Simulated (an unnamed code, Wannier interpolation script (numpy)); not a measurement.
# 1T MnSTe monolayer: anomalous Hall and Nernst conductivities from Wannier functions, part 2 of 2

Aim: the intrinsic anomalous Hall and Nernst conductivities of 1T MnSTe monolayer, and how far they are converged.

unnamed code; PBE, plane waves, spinors with spin–orbit coupling; Wannier interpolation.

So far. Step 7 (Interpolation on dense meshes): On the meshes from coarse to fine the spin Hall component z:xy at 300 K reads 0.010, 0.018 and 0.019 (hbar/e) e²/h. The value is small, and the last step changes it by about 0.001.

## 7. Interpolation on dense meshes (continued)

T = 300 K, mesh [170, 170, 1]. Spin Hall conductivity, z:xy against shift of the Fermi energy, zero at the neutral filling:

shift of the Fermi energy (eV), spin Hall conductivity, z:xy ((hbar/e) e²/h) and a bar from the least value:
```
    -1.50      0.178 #######
    -1.40      0.296 ###########
    -1.30      0.366 ##############
    -1.20      0.516 ###################
    -1.10      0.500 ##################
    -1.00      0.409 ###############
    -0.90      0.320 ############
    -0.80      0.276 ##########
    -0.65      0.244 #########
    -0.55      0.239 #########
    -0.45      0.275 ##########
    -0.35      0.257 ##########
    -0.25      0.027 ##
    -0.15     -0.015 
    -0.05      0.019 #
     0.00      0.019 #
     0.05      0.007 #
     0.15     -0.001 #
     0.25      0.133 #####
     0.35      0.054 ##
     0.45      0.018 #
     0.55      0.291 ###########
     0.65      0.685 #########################
     0.80      0.823 ##############################
     0.90      0.797 #############################
     1.00      0.542 ####################
     1.10      0.331 ############
     1.20      0.565 #####################
     1.30      0.648 ########################
     1.40      0.350 #############
     1.50      0.228 #########
```

The orbital current is built from atom-centred L of all projected shells; its size, and at times its sign, hang on that choice and on the model.

T = 300 K, mesh [170, 170, 1]. Table of orbital Hall conductivity, z:xy by shift of the Fermi energy, zero at the neutral filling:

| shift of the Fermi energy (eV) | orbital Hall conductivity, z:xy ((hbar/e) e²/h) |
| --- | --- |
| -1.50 | 1.75 |
| -1.40 | 1.67 |
| -1.30 | 1.75 |
| -1.20 | 1.93 |
| -1.10 | 1.93 |
| -1.00 | 1.75 |
| -0.90 | 1.57 |
| -0.80 | 1.38 |
| -0.65 | 1.05 |
| -0.55 | 0.762 |
| -0.45 | 0.366 |
| -0.35 | -0.12 |
| -0.25 | -0.467 |
| -0.15 | -0.657 |
| -0.05 | -0.847 |
| 0.00 | -0.934 |
| 0.05 | -1.01 |
| 0.15 | -1.14 |
| 0.25 | -1.31 |
| 0.35 | -1.12 |
| 0.45 | -0.54 |
| 0.55 | 0.068 |
| 0.65 | 0.528 |
| 0.80 | 0.294 |
| 0.90 | 0.147 |
| 1.00 | 0.615 |
| 1.10 | 4.25 |
| 1.20 | 3.64 |
| 1.30 | 1.50 |
| 1.40 | 1.20 |
| 1.50 | 0.765 |

Sign(Ω) log10(1 + |Ω|/Å²), Ω along z of the filled states over k along [1.0, 0.0, 0.0] and k along [0.0, 1.0, 0.0].

Ten even steps from '0' (-1.50) to '9' (1.14), each cell a mean:
```
566666667666666544443454444444
446666644466666544444566644444
444566653346666444444577765444
444456665556666444444577777544
444444567777775444444467777654
446654335777774234565345666654
437875322577774223578644445544
446886434789999754467764444444
444565446879979977644554444444
444443335849423386763334444444
444444322779235417884234445554
666666653589835545998445666666
666666677777974104998777666666
666666666777799999998777655666
777776654467778866688777643466
766666663346774367763367643357
654444566445674223443236664457
654333446666666433444334666666
775433345766666444577644456666
677543345766666444578864445666
666765445766666544455454444566
666677666766666544444444444445
```
Columns: k along [1.0, 0.0, 0.0] from -0.5 to 0.5; rows upwards: k along [0.0, 1.0, 0.0] from -0.5 to 0.5.

## 8. The same on the program's own minimised functions

The Hall conductivity doesn't hang on the choice of functions if both span the same states, so a second set is a check.

berry.in reads:

```
seed = w
model = tb_file
fermi_energy = 0.77482
temperature = 300
threads = 4
electrons = 19
moments = 0.000 0.000 2.888  -0.000 -0.000 0.084  -0.000 -0.000 -0.077
meshes = 55 55 1  115 115 1
all_quantities = false
reduce_mesh = true
bands_file = bands.tsv
path = 0 0 0  0.5 0 -0  0.33333333 0.33333333 -0  0 0 0
check_window = 1.5
```

Started as:

```bash
> python berry.py berry.in
```

Elapsed: 1.7 s, on 4 threads of Intel Xeon Platinum 8488C (Sapphire Rapids), shared host; peak memory 0.1 GiB.

Numbers from this step:

```yaml
miss_along_the_path_near_the_fermi_energy_r_m_s: 0.02576 eV
total_spread: 39.88 Å²
```

On the same mesh the Hall value goes from -0.0447 to -0.203 e²/h, so this choice matters. The Nernst value goes from 1.0 to 1.1 nA/K.

## 9. Another try

One choice of the model is changed to see whether the results hang on it: no averaging over the point group.

berry.in reads:

```
seed = w
model = projections
fermi_energy = 0.77482
temperature = 300
threads = 4
electrons = 19
moments = 0.000 0.000 2.888  -0.000 -0.000 0.084  -0.000 -0.000 -0.077
meshes = 55 55 1
outer_window = -13.25 11.12
frozen_window = -13.25 3.77
subspace_iterations = 15
spread_steps = 150
start = atomic
broadening = 0.1
symmetrise = false
reduce_mesh = false
bands_file = bands.tsv
path = 0 0 0  0.5 0 -0  0.33333333 0.33333333 -0  0 0 0
check_window = 1.5
```

Started as:

```bash
> python berry.py berry.in
```

The job ended after 4.3 s (4 threads; peak memory 0.13 GiB).

Numbers from this step:

```
gauge-invariant spread                             : 33.51 Å²
miss along the path near the Fermi energy, r.m.s.  : 0.01293 eV
miss along the path near the Fermi energy, largest : 0.08171 eV
total spread                                       : 41.86 Å²
```

On the same mesh the Hall value goes from -0.0427 to -0.0445 e²/h; both are small. The Nernst value goes from 0.99 to 0.99 nA/K.

## 10. A changed input

One choice of the model is changed to see whether the results hang on it: a higher frozen window.

berry.in reads:

```
seed = w
model = projections
fermi_energy = 0.77482
temperature = 300
threads = 4
electrons = 19
moments = 0.000 0.000 2.888  -0.000 -0.000 0.084  -0.000 -0.000 -0.077
meshes = 55 55 1  115 115 1
reduce_mesh = true
outer_window = -13.25 11.12
subspace_iterations = 15
spread_steps = 150
start = atomic
broadening = 0.1
frozen_window = -13.25 4.54
bands_file = bands.tsv
path = 0 0 0  0.5 0 -0  0.33333333 0.33333333 -0  0 0 0
check_window = 1.5
```

Started as:

```bash
> python berry.py berry.in
```

It took 6.3 s on 4 threads; peak memory 0.13 GiB; 13 s of CPU time.

Numbers from this step:

| Item | Value |
| --- | --- |
| gauge-invariant spread | 33.71 Å² |
| miss along the path near the Fermi energy, r.m.s. | 0.01578 eV |
| miss along the path near the Fermi energy, largest | 0.08522 eV |
| total spread | 41.83 Å² |

On the same mesh the Hall value goes from -0.0447 to -0.0537 e²/h; both are small. The Nernst value goes from 1.0 to 0.97 nA/K.

## 11. Results

- state: ferromagnetic
- anomalous Hall conductivity at 300 K, σ_xy: -0.044 e²/h
- anomalous Nernst conductivity at 300 K, α_xy: 1.01 nA/K
- spin Hall conductivity z:xy (spin:current,field) at 300 K: 0.019 (hbar/e) e²/h
- Wannier functions: 28, miss along the path 13 meV r.m.s. near the Fermi energy

What this shows: At 300 K the intrinsic Hall conductivity of the sheet is -0.044 e²/h (in doubt, see below). The spin Hall conductivity z:xy is 0.019 (hbar/e) e²/h. Within ±1.0 eV this spin Hall component is largest in size, about 0.82, with the Fermi energy shifted by 0.80 eV; away from zero shift the mesh wasn't checked. In doubt: the Hall value (on a common mesh another Wannier model of this state gives -0.203 against -0.0447 for one component). A shift of the Fermi energy by ±0.1 eV moves the largest component between -0.423 and 0.289 e²/h, so doping, disorder or another functional can change it much. The curvature on the map reaches about 85 Å². In the results only the spin Hall component with the spin along the moments is given; where spin–orbit splittings are small, it also hangs on the damping of close pairs (0.02 eV here). Only the intrinsic part is computed; wherever there are carriers, scattering adds side-jump and skew parts of either sign. The typed magnetic state was kept; it was not shown to be the lowest, and a real sample may order otherwise.

[Logs and program files are shortened in this print: banners, set-up blocks, solver, clock and traceback lines can be left out without a mark of their own.]

[Logs are printed without paths, hosts, clocks, repeated set-up lines and the standing remarks that a program may print on its own settings, such as how far it seeks lower states.]

[Hosts, paths, dates, database ids (printed as entryN), source tags and the programs' standing remarks are cut or masked in the printed files.]

[Where a cell is said to come from a database of computed structures, the database is the Materials Project.]

[Lattice constants of own cells that a recipe calls measured were typed without a cited source.]
